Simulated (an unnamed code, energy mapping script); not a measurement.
# EuS in the rock-salt structure: exchange couplings from total energies

How strongly do the moments of EuS in the rock-salt structure couple under PBE+U (6 eV)? The plan is to run several orders and fit a Heisenberg model.

Method: PBE with U = 6 eV on Eu f, ortho-atomic projectors; plane waves, U on orthogonalised atomic orbitals unless named otherwise, collinear spin, no spin–orbit coupling, in the unnamed code.

**1. The starting structure**

Symmetry: Fm-3m, No. 225, cubic system. The conventional cell has a = 5.983 Å, b = 5.983 Å, c = 5.983 Å, α = 90.00°, β = 90.00°, γ = 90.00°. Eu has 6 S at 2.99 Å nearest. Nearest to S lie 6 Eu at 2.99 Å. rocksalt prototype, lattice guessed from radii. Farther neighbours and most contacts between anions are not listed.

This cell was built for the study (rocksalt prototype, lattice guessed from radii), not taken from an experiment; the compound need not form in this structure.

The cell was relaxed beforehand in the unnamed code under PBE with U = 4.8 eV on Eu f, ortho-atomic projectors, from parallel moments.

The U corrects the self-interaction that lets semilocal functionals spread d and f electrons too far. Its value here is typed, not computed.

**2. A first run with parallel moments**

One run in the crystal's own cell, under PBE with U = 5.7 eV on Eu f, ortho-atomic projectors, shows which elements keep a moment. Transition or f elements with 0.3 μB or more enter the spin model; moments induced on other atoms do not.

The input, input.yaml:

```yaml
crystal:
  lattice:
    - [0.0, 2.991571487, 2.991571487]
    - [2.991571487, 0.0, 2.991571487]
    - [2.991571487, 2.991571487, 0.0]
  atoms:
    - { symbol: Eu, position: [0.0, 0.0, 0.0], spin: 7.0 }
    - { symbol: S, position: [0.5, 0.5, 0.5] }
magnetization:
  spin_polarized: true
kpoints:
  mp_grid: { grid: [7, 7, 7] }
hamiltonian:
  xc: pbe
  hubbard:
    sites: [{ species: Eu, l: f, u_eff: 5.7 }]
    projectors: ortho-atomic
scf:
  occupations: { method: fermi_dirac, width: 0.05 }
output:
  eigenvalues: true
```

Command:

```
$ dft run input.yaml --threads 4 --pin off --max-ram 8192MiB --backend cpu --events-out ev --progress --plain --runs-dir out
```

Numbers of over 12 decimals in the logs are rounded to 6 here.

Log:

```text
Engine: dft, aarch64-unknown-linux-gnu
Pseudopotentials: kind: paw
Pseudopotential: Eu, paw, valence charge 17, recommended cutoff 420 eV (normal), Eu.paw
Pseudopotential: S, paw, valence charge 6, recommended cutoff 420 eV (normal), S.paw
Functional definition: PBE
  parameter kappa = 0.804
  parameter beta = 0.066725
  exchange = pbe_x(kappa = kappa, mu = beta*pi^2/3)
  correlation = pbe_c(beta = beta)
Crystal: 2 atoms, lattice volume = 53.546 Å³
Basis set: ecut = 420 eV, 1037 PW (Γ)
Bands: 22, of which v1, the nominal top of the filled ones, is band 12 counted from 1 (11 counted from 0)
Symmetry: 48 space group operations
Space group: Fm-3m (ITA 225), of the structure as read, at distance tolerance 3.8e-5 Å
Magnetic group: BNS 225.116 (UNI 1618), of the structure as read, at distance tolerance 3.8e-5 Å
k-points: 20 of 343
Non-local potential: Eu, projectors of the file, l = 0: 3, l = 1: 2, l = 2: 2, l = 3: 3
Non-local potential: S, projectors of the file, l = 0: 2, l = 1: 2, l = 2: 2
PAW form: soft (Blöchl's): semilocal exchange-correlation on the pseudo side does not see the compensation charge
PAW one-centre angular grid: Eu, 590 points (default); XC on 64 Gauss nodes
PAW one-centre angular grid: S, 110 points (default); XC on 64 Gauss nodes
Initial density: superposition of atomic densities (chi_scale 0.1, normalization cell)
Initial wavefunctions: pseudopotential atomic-orbital guess
Functional: x = pbe(κ = 0.804, μ = 0.219515), c = pbe(β = 0.066725)
SCF iter   1: F=—  HF=-9671.157709 eV  |F-HF|=—  |Δ(HF+E_count)|=         —  Δρ=5.56e-2 (↑5.56e-2 ↓3.34e-2)  dr2=2.10e0  dr2_m=5.24e-1  M=6.981 μB ∫|m|=7.057 μB  β_m=0.30  ethr=3.10e-3  ⟨swp⟩=6.0  Hψ=4443  notcnv=0  defer=2
preconditioner: auto → Kerker (q_TF=auto, 2.370 Å⁻¹)  [metal: Δε(μ)=0.054 eV  Ē_g=14.507 eV  σ=0.050 eV  W_gap=0.26  n_scr=14 (ndim 8)  ℏωp=23.3 eV  f_vac=0.000  D(μ)=0.34/eV (n_scr^D=0)]
spin=Collinear: Kerker preconditioning applied to the charge; magnetization (m = ρ↑ − ρ↓) channel mixes plain (no charge-response kernel on spin).
SCF iter   2: F=—  HF=-9671.387192 eV  |F-HF|=—  |Δ(HF+E_count)|=   2.29e-1  Δρ=3.54e-2 (↑3.54e-2 ↓2.31e-2)  dr2=9.59e-1  dr2_m=2.29e-1  M=6.999 μB ∫|m|=7.089 μB  β_m=0.50  ethr=3.10e-3  ⟨swp⟩=3.6  Hψ=2028  notcnv=0
preconditioner: auto → none  [insulator: Δε(μ)=0.430 eV  Ē_g=14.374 eV  σ=0.050 eV  W_gap=0.97  n_scr=14 (ndim 8)  ℏωp=23.3 eV  f_vac=0.000  D(μ)=0.02/eV (n_scr^D=0)  ε∞_Penn≈3.6]
SCF iter   3: F=—  HF=-9672.355453 eV  |F-HF|=—  |Δ(HF+E_count)|=   9.68e-1  Δρ=1.35e-2 (↑1.35e-2 ↓5.62e-3)  dr2=1.18e-1  dr2_m=2.38e-2  M=7.000 μB ∫|m|=7.134 μB  β_m=0.64  ethr=3.10e-3  ⟨swp⟩=2.8  Hψ=2053  notcnv=0
[...]
iteration 1: the SCF starts in the orbital order of the open f shells that the search before it chose, by its bands or by converging an SCF in each of two, with that order's moments; no other order was found more than 0.2 meV higher (one found slightly lower counts as degenerate)
preconditioner: auto → none  [insulator: Δε(μ)=0.721 eV  Ē_g=14.108 eV  σ=0.050 eV  W_gap=1.00  n_scr=14 (ndim 8)  ℏωp=23.3 eV  f_vac=0.000  D(μ)=0.00/eV (n_scr^D=0)  ε∞_Penn≈3.7]
SCF iter   2: F=—  HF=-9672.574856 eV  |F-HF|=—  |Δ(HF+E_count)|=   4.44e-5  Δρ=3.14e-4 (↑3.14e-4 ↓8.85e-5)  dr2=8.72e-5  dr2_m=8.80e-6  M=7.000 μB ∫|m|=7.133 μB  β_m=0.30  ethr=1.72e-7  ⟨swp⟩=2.0  Hψ=1614  notcnv=0
SCF iter   3: F=—  HF=-9672.574823 eV  |F-HF|=—  |Δ(HF+E_count)|=   3.31e-5  Δρ=1.54e-5 (↑1.54e-5 ↓1.12e-5)  dr2=1.98e-7  dr2_m=1.92e-8  M=7.000 μB ∫|m|=7.133 μB  β_m=0.30  ethr=1.72e-7  ⟨swp⟩=2.0  Hψ=1490  notcnv=0
SCF iter   4: F=-9672.574823 eV  HF=-9672.574823 eV  |F-HF|=1.59e-7  |Δ(HF+E_count)|=   1.39e-7  Δρ=9.01e-6 (↑9.01e-6 ↓7.53e-6)  dr2=7.98e-8  dr2_m=7.99e-9  M=7.000 μB ∫|m|=7.133 μB  ethr=4.35e-10  ⟨swp⟩=5.1  Hψ=3156  notcnv=0
SCF 1 converged in 4 iterations: F = -9672.574823 eV  dr2 = 7.98e-8
[...]
SCF converged after 10 iterations (6 of them in the search for the orbital order of the open f shells)
Magnetization: 7.0000 μB (15.0000 up, 8.0000 down)
Absolute magnetization: 7.1327 μB (∫|ρ↑−ρ↓|, with the PAW one-centre terms)
Spin contamination: 0.0090 ħ² per cell (⟨S²⟩ above its minimum at these occupations)
Per-site moments (μB) at R_I (Å): [(6.876465, 1.234023), (-0.063118, 1.234023)]
Free energy (F): -9672.574823 eV
Harris-Foulkes:  -9672.574823 eV  (|F-HF|=1.59e-7)
Internal energy: -9672.574813 eV  (E = F + TS)
E sigma→0 (E₀):  -9672.574818 eV
Entropy (-TS):   -0.000010 eV (-0.005 meV/atom)
Fermi energy:    9.264879 eV
--- Per-component energies (eV) ---
  E_band       = -19.626654
  E_kinetic    = 457.313507
  E_local      = -2180.539880  (includes V_loc(G=0)·N_el)
  E_nonlocal   = 509.967563
  E_hartree    = 868.282853
  E_xc         = -274.540970
  E_vxc        = -290.602971  (∫ρ·V_xc dr)
  E_hubbard    = 0.160883  (on-site DFT+U / exact-exchange correction)
  E_vhub       = -19.531528  (the Hubbard potential's part of the band-sum identity)
  E_paw        = -6992.617272  (= ΣΔE_a)
  E_vpaw       = -232.797831  (= ΣTr[D̂ρ^β])
  E_aug_tail   = 0.000001  (compensation charges beyond the density's cutoff)
  E_ewald      = -2060.601498
  E_smearing   = -0.000010  (= −TS)
  E_closure    = -0.000000  (closes the sum)
  Σ components = -9672.574823   (vs F -9672.574823, Δ=0.00e0)
--- Band table (eV; the first three rows and the last of 40) ---
  k-point 0 ↑: bands = [... 8 lower, 7.8968, 8.0802, 8.0802, 8.0802, 8.9301, 8.9301, 8.9301, 11.0874, ... 6 higher]
  k-point 1 ↑: bands = [... 8 lower, 7.9096, 8.0507, 8.0507, 8.0811, 8.5166, 8.6299, 8.6299, 11.4700, ... 6 higher]
  k-point 2 ↑: bands = [... 8 lower, 7.9344, 7.9929, 7.9929, 8.0831, 8.1847, 8.2374, 8.2374, 11.9116, ... 6 higher]
  k-point 19 ↓: bands = [... 8 lower, 12.1804, 13.2456, 14.7945, 15.3119, 15.9978, 17.5471, 17.9237, 18.0836, ... 6 higher]
Occupation matrices written to <dir>
```

Run time: 2.9 s. Hardware: 4 threads of Arm Neoverse V1, shared host; peak memory 0.36 GiB; 8 s of CPU time.

Spin moment in the sphere by atom:

| atom | spin moment in the sphere (μB) |
| --- | --- |
| Eu1 | 6.88 |
| S2 | -0.06 |

The run ends ferromagnetic; Eu carries the moments.

**3. A run to fix the orbital filling**

A corrected shell can settle in several orbital fillings. One parallel run, with an occupation width a fifth wider than the orders use, therefore is to supply the occupation matrices. All orders start from them.

input.yaml, the sections that differ from step 2:

```yaml
kpoints:
  mp_grid: { grid: [5, 5, 5] }
hamiltonian:
  xc: pbe
  hubbard:
    sites: [{ species: Eu, l: f, u_eff: 6.0 }]
    projectors: ortho-atomic
scf:
  occupations: { method: fermi_dirac, width: 0.06 }
# crystal, magnetization, output: as in step 2
```

Log:

```text
[...]
Crystal: 2 atoms, lattice volume = 53.546 Å³
Basis set: ecut = 420 eV, 1037 PW (Γ)
Bands: 22, of which v1, the nominal top of the filled ones, is band 12 counted from 1 (11 counted from 0)
Symmetry: 48 space group operations
[...]
k-points: 10 of 125
[...]
SCF iter   1: F=—  HF=-9671.120044 eV  |F-HF|=—  |Δ(HF+E_count)|=         —  Δρ=5.66e-2 (↑5.66e-2 ↓3.35e-2)  dr2=2.15e0  dr2_m=5.34e-1  M=6.994 μB ∫|m|=7.069 μB  β_m=0.30  ethr=3.10e-3  ⟨swp⟩=6.0  Hψ=2258  notcnv=0
[...]
SCF iter   4: F=-9672.563096 eV  HF=-9672.563096 eV  |F-HF|=4.13e-8  |Δ(HF+E_count)|=   4.57e-8  Δρ=6.86e-6 (↑6.80e-6 ↓6.86e-6)  dr2=5.26e-10  dr2_m=2.27e-8  M=7.000 μB ∫|m|=7.130 μB  ethr=1.79e-10  ⟨swp⟩=1.0  Hψ=1113  notcnv=0
SCF 1 converged in 4 iterations: F = -9672.563096 eV  dr2 = 5.26e-10
[...]
SCF converged after 11 iterations (7 of them in the search for the orbital order of the open f shells)
an eigenvalue changed by more than its tolerance at an iteration that met the thresholds in force, so the SCF went on 1 time: the last check found none over its tolerance
Magnetization: 7.0000 μB (15.0000 up, 8.0000 down)
Absolute magnetization: 7.1300 μB (∫|ρ↑−ρ↓|, with the PAW one-centre terms)
[...]
Per-site moments (μB) at R_I (Å): [(6.878889, 1.234023), (-0.061788, 1.234023)]
Free energy (F): -9672.563096 eV
[...]
Internal energy: -9672.563066 eV  (E = F + TS)
E sigma→0 (E₀):  -9672.563081 eV
Entropy (-TS):   -0.000031 eV (-0.015 meV/atom)
Fermi energy:    9.265986 eV
[...]
--- Band table (eV; the first three rows and the last of 20) ---
  k-point 0 ↑: bands = [... 8 lower, 7.7747, 7.9576, 7.9576, 7.9576, 8.8666, 8.8666, 8.8666, 11.0943, ... 6 higher]
  k-point 1 ↑: bands = [... 8 lower, 7.7987, 7.9060, 7.9060, 7.9593, 8.2463, 8.3643, 8.3643, 11.6049, ... 6 higher]
  k-point 2 ↑: bands = [... 8 lower, 7.8168, 7.8329, 7.8329, 7.9621, 7.9636, 7.9636, 7.9724, 12.5923, ... 6 higher]
  k-point 9 ↓: bands = [... 8 lower, 11.9401, 13.6363, 14.4771, 15.8572, 15.8842, 16.9955, 17.9283, 18.1025, ... 6 higher]
Occupation matrices written to <dir>
```

It took 1.9 s on 4 threads; peak memory 0.34 GiB.

Numbers from this step:

| Item | Value |
| --- | --- |
| final state | ferromagnetic |
| electrons in the corrected shells | 6.969 e |
| largest moment | 6.879 μB |

**4. Order 1: parallel, cell A of 4 atoms**

Each cell gets its own parallel run on the same mesh, so that most of the mesh error cancels in the differences.

The input, input.yaml:

```yaml
crystal:
  lattice:
    - [0.0, -2.991571487, -2.991571487]
    - [0.0, 2.991571487, -2.991571487]
    - [5.983142974, 0.0, 0.0]
  atoms:
    - { symbol: Eu, position: [0.5, 0.5, 0.5], spin: 7.0 }
    - { symbol: Eu, position: [0.0, 0.0, 0.0], spin: 7.0 }
    - { symbol: S, position: [0.5, 0.5, 0.0] }
    - { symbol: S, position: [0.0, 0.0, 0.5] }
magnetization:
  spin_polarized: true
kpoints:
  mp_grid: { grid: [4, 4, 3] }
hamiltonian:
  xc: pbe
  hubbard:
    sites:
      - { species: Eu, l: f, u_eff: 6.0 }
      - { site: 0, l: f, u_eff: 6.0, starting_ns: [{ spin: up, occupation_matrix: eu1_major }, { spin: down, occupation_matrix: eu1_minor }] }
      - { site: 1, l: f, u_eff: 6.0, starting_ns: [{ spin: up, occupation_matrix: eu1_major }, { spin: down, occupation_matrix: eu1_minor }] }
    projectors: ortho-atomic
    occupation_matrices:
      eu1_major:
        matrix:
          - [0.992, 0.0, 0.0, 0.0, 0.0, 0.0, 0.0]
          - [0.0, 0.994, 0.0, 0.0, 0.0, 0.001, 0.0]
          - [0.0, 0.0, 0.994, 0.0, 0.0, 0.0, -0.001]
          - [0.0, 0.0, 0.0, 0.995, 0.0, 0.0, 0.0]
          - [0.0, 0.0, 0.0, 0.0, 0.995, 0.0, 0.0]
          - [0.0, 0.001, 0.0, 0.0, 0.0, 0.993, 0.0]
          - [0.0, 0.0, -0.001, 0.0, 0.0, 0.0, 0.993]
      eu1_minor:
        matrix:
          - [0.003, 0.0, 0.0, 0.0, 0.0, 0.0, 0.0]
          - [0.0, 0.002, 0.0, 0.0, 0.0, -0.001, 0.0]
          - [0.0, 0.0, 0.002, 0.0, 0.0, 0.0, 0.001]
          - [0.0, 0.0, 0.0, 0.001, 0.0, 0.0, 0.0]
          - [0.0, 0.0, 0.0, 0.0, 0.001, 0.0, 0.0]
          - [0.0, -0.001, 0.0, 0.0, 0.0, 0.002, 0.0]
          - [0.0, 0.0, 0.001, 0.0, 0.0, 0.0, 0.002]
scf:
  occupations: { method: fermi_dirac, width: 0.05 }
output:
  eigenvalues: true
  write_density: true
  write_potential: true
  elf: true
  volumetric_format: npy
```

Log:

```text
Warning: crystal.symmetry: narrowed to the stabiliser of the occupation matrices — unitary ops 32 → 16; lowered by the specified shells (site 0, l: f), (site 1, l: f); largest admitted image defect 4.4e-16, smallest excluded 4.8e-4 — at a rounding scale rather than a splitting's, so precision (not physics) most likely lowered the group: (i) a fixed point transcribed at too few decimals — re-emit the block at full precision (to 7 decimals or more, rounded to nearest) from a symmetrised source (a converged report's `n_mat` / `n_mat_spinor`) (of a frozen-density pass: in the run whose state it reads); [rest of the remark cut]
[...]
Crystal: 4 atoms, lattice volume = 107.092 Å³
Basis set: ecut = 420 eV, 2071 PW (Γ)
Bands: 36, of which v1, the nominal top of the filled ones, is band 23 counted from 1 (22 counted from 0)
Symmetry: 16 space group operations
k-points: 14 of 48
[...]
Starting moments: Σ|m| = 14 μB on 2 of 4 sites
[...]
SCF iter   1: F=—  HF=-19341.583003 eV  |F-HF|=—  |Δ(HF+E_count)|=         —  Δρ=2.83e-1 (↑2.83e-1 ↓2.12e-1)  dr2=6.21e0  dr2_m=5.99e1  M=14.000 μB ∫|m|=14.540 μB  β_m=1.00  ethr=3.10e-3  ⟨swp⟩=5.9  Hψ=3918  notcnv=0
[...]
spin=Collinear: Resta preconditioning applied to the charge; magnetization (m = ρ↑ − ρ↓) channel mixes plain (no charge-response kernel on spin).
SCF iter   2: F=—  HF=-19328.149130 eV  |F-HF|=—  |Δ(HF+E_count)|=    1.34e1  Δρ=5.02e-2 (↑5.02e-2 ↓2.22e-2)  dr2=1.66e0  dr2_m=1.11e0  M=14.000 μB ∫|m|=14.354 μB  β_m=1.00  ethr=3.10e-3  ⟨swp⟩=4.1  Hψ=2785  notcnv=0  defer=86
[...]
SCF iter  11: F=—  HF=-19345.085204 eV  |F-HF|=—  |Δ(HF+E_count)|=   3.17e-2  Δρ=4.39e-4 (↑4.39e-4 ↓1.71e-4)  dr2=6.36e-5  dr2_m=8.99e-5  M=14.000 μB ∫|m|=14.260 μB  β_m=0.30  ethr=2.43e-7  ⟨swp⟩=3.1  Hψ=2066  notcnv=0  defer=83
[...]
spin-set hold released at iteration 11 (settled: charge residual and site-moment steps within their bounds): the magnetisation degrees of freedom join the quasi-Newton model from the next iteration; the mixer history was flushed
SCF iter  12: F=—  HF=-19345.100191 eV  |F-HF|=—  |Δ(HF+E_count)|=   1.50e-2  Δρ=2.57e-4 (↑2.18e-4 ↓2.57e-4)  dr2=1.32e-6  dr2_m=5.52e-5  M=14.000 μB ∫|m|=14.260 μB  β_m=0.65  ethr=1.38e-7  ⟨swp⟩=2.0  Hψ=1638  notcnv=0  defer=84
[...]
SCF iter  16: F=-19345.115522 eV  HF=-19345.115522 eV  |F-HF|=8.99e-10  |Δ(HF+E_count)|=   2.93e-7  Δρ=1.07e-6 (↑5.29e-7 ↓1.07e-6)  dr2=1.16e-9  dr2_m=3.68e-10  M=14.000 μB ∫|m|=14.258 μB  ethr=2.17e-10  ⟨swp⟩=12.3  Hψ=5190  notcnv=0
SCF 1 converged in 16 iterations: F = -19345.115522 eV  dr2 = 1.16e-9
[...]
SCF converged after 16 iterations
Magnetization: 14.0000 μB (30.0000 up, 16.0000 down)
Absolute magnetization: 14.2584 μB (∫|ρ↑−ρ↓|, with the PAW one-centre terms)
[...]
Per-site moments (μB) at R_I (Å): [(6.878935, 1.234023), (6.878935, 1.234023), (-0.061402, 1.234023), (-0.061402, 1.234023)]
Free energy (F): -19345.115522 eV
[...]
Internal energy: -19345.115472 eV  (E = F + TS)
E sigma→0 (E₀):  -19345.115497 eV
Entropy (-TS):   -0.000049 eV (-0.012 meV/atom)
Fermi energy:    9.214578 eV
[...]
--- Specified on-site occupations, and those of the state reported ---
  electrons in the specified blocks: 13.9380 specified, 13.9380 found
  site 0 (l=f) ↓: largest change of an orbital's occupation 0.0010; electrons 0.0130 specified, 0.0113 found; spectral distance 0.0010
[...]
site 1 (l=f) ↑: largest change of an orbital's occupation 0.0007; electrons 6.9560 specified, 6.9577 found; spectral distance 0.0007
[...]
--- Band table (eV; the first three rows and the last of 28) ---
  k-point 0 ↑: bands = [... 19 lower, 7.9000, 7.9000, 7.9287, 7.9581, 7.9581, 7.9596, 8.4730, 8.4730, ... 9 higher]
  k-point 1 ↑: bands = [... 19 lower, 7.8905, 7.8905, 7.9225, 7.9225, 7.9246, 7.9301, 8.1793, 8.4745, ... 9 higher]
  k-point 2 ↑: bands = [... 19 lower, 7.8968, 7.9071, 7.9089, 7.9212, 7.9368, 7.9504, 7.9562, 8.1598, ... 9 higher]
  k-point 13 ↓: bands = [... 19 lower, 14.0360, 14.4564, 14.4564, 15.3603, 15.3603, 16.3532, 16.3532, 16.4942, ... 9 higher]
Occupation matrices written to <dir>
```

Elapsed: 4.8 s, on 4 threads; peak memory 0.47 GiB; 16 s of CPU time.

Spin moment in the sphere by atom:

| atom | spin moment in the sphere (μB) |
| --- | --- |
| Eu1 | 6.88 |
| Eu2 | 6.88 |
| S3 | -0.06 |
| S4 | -0.06 |

The run ends ferromagnetic.

Spin density in the ac plane of the conventional cell at fractional y = 0.000, with atoms of Eu and S within 0.2 Å of it.

Ten even steps from '0' (0 e/Å³) to '9' (15 e/Å³), each cell a mean:
```
72000000000000005
10000000000000000
00000000000000000
00000000000000000
00000000000000000
00000000000000000
00000000100000000
00000002640000000
00000003961000000
00000001320000000
00000000000000000
00000000000000000
00000000000000000
00000000000000000
00000000000000000
31000000000000002
93000000000000017
```
Columns run along a (6.0 Å), rows up along c (6.0 Å), edges of the conventional cell, whose origin can differ from the input's. Atoms in or near the plane, at fractional coordinates: Eu at (0.50, 0.50), Eu at (0.00, 0.00), S at (0.00, 0.50), S at (0.50, 0.00).

ELF in the ac plane of the conventional cell at fractional y = 0.000, with atoms of Eu and S within 0.2 Å of it. It is the smooth field of the valence electrons, not physical close to the nuclei.

Ten even steps from '0' (0.05) to '9' (0.85), each cell a mean:
```
37832797249941685
88611799899940378
65201589999720136
11000234544310001
44310001110001244
99851025653003799
89971168887304999
27972387358515994
06972386038615982
68972278678514997
99961047886203899
87630002331002577
22100012221100112
32000367777510013
87401699999830268
78722798679941587
06832895028941683
```
Columns run along a (6.0 Å), rows up along c (6.0 Å), edges of the conventional cell, whose origin can differ from the input's. Atoms in or near the plane, at fractional coordinates: Eu at (0.50, 0.50), Eu at (0.00, 0.00), S at (0.00, 0.50), S at (0.50, 0.00).

[end of part 1 of 2]

[Logs and program files are shortened in this print: banners, set-up blocks, solver, clock and traceback lines can be left out without a mark of their own.]

[Logs are printed without paths, hosts, clocks, repeated set-up lines and the standing remarks that a program may print on its own settings, such as how far it seeks lower states.]

[Hosts, paths, dates, database ids (printed as entryN), source tags and the programs' standing remarks are cut or masked in the printed files.]

[Where a cell is said to come from a database of computed structures, the database is the Materials Project.]
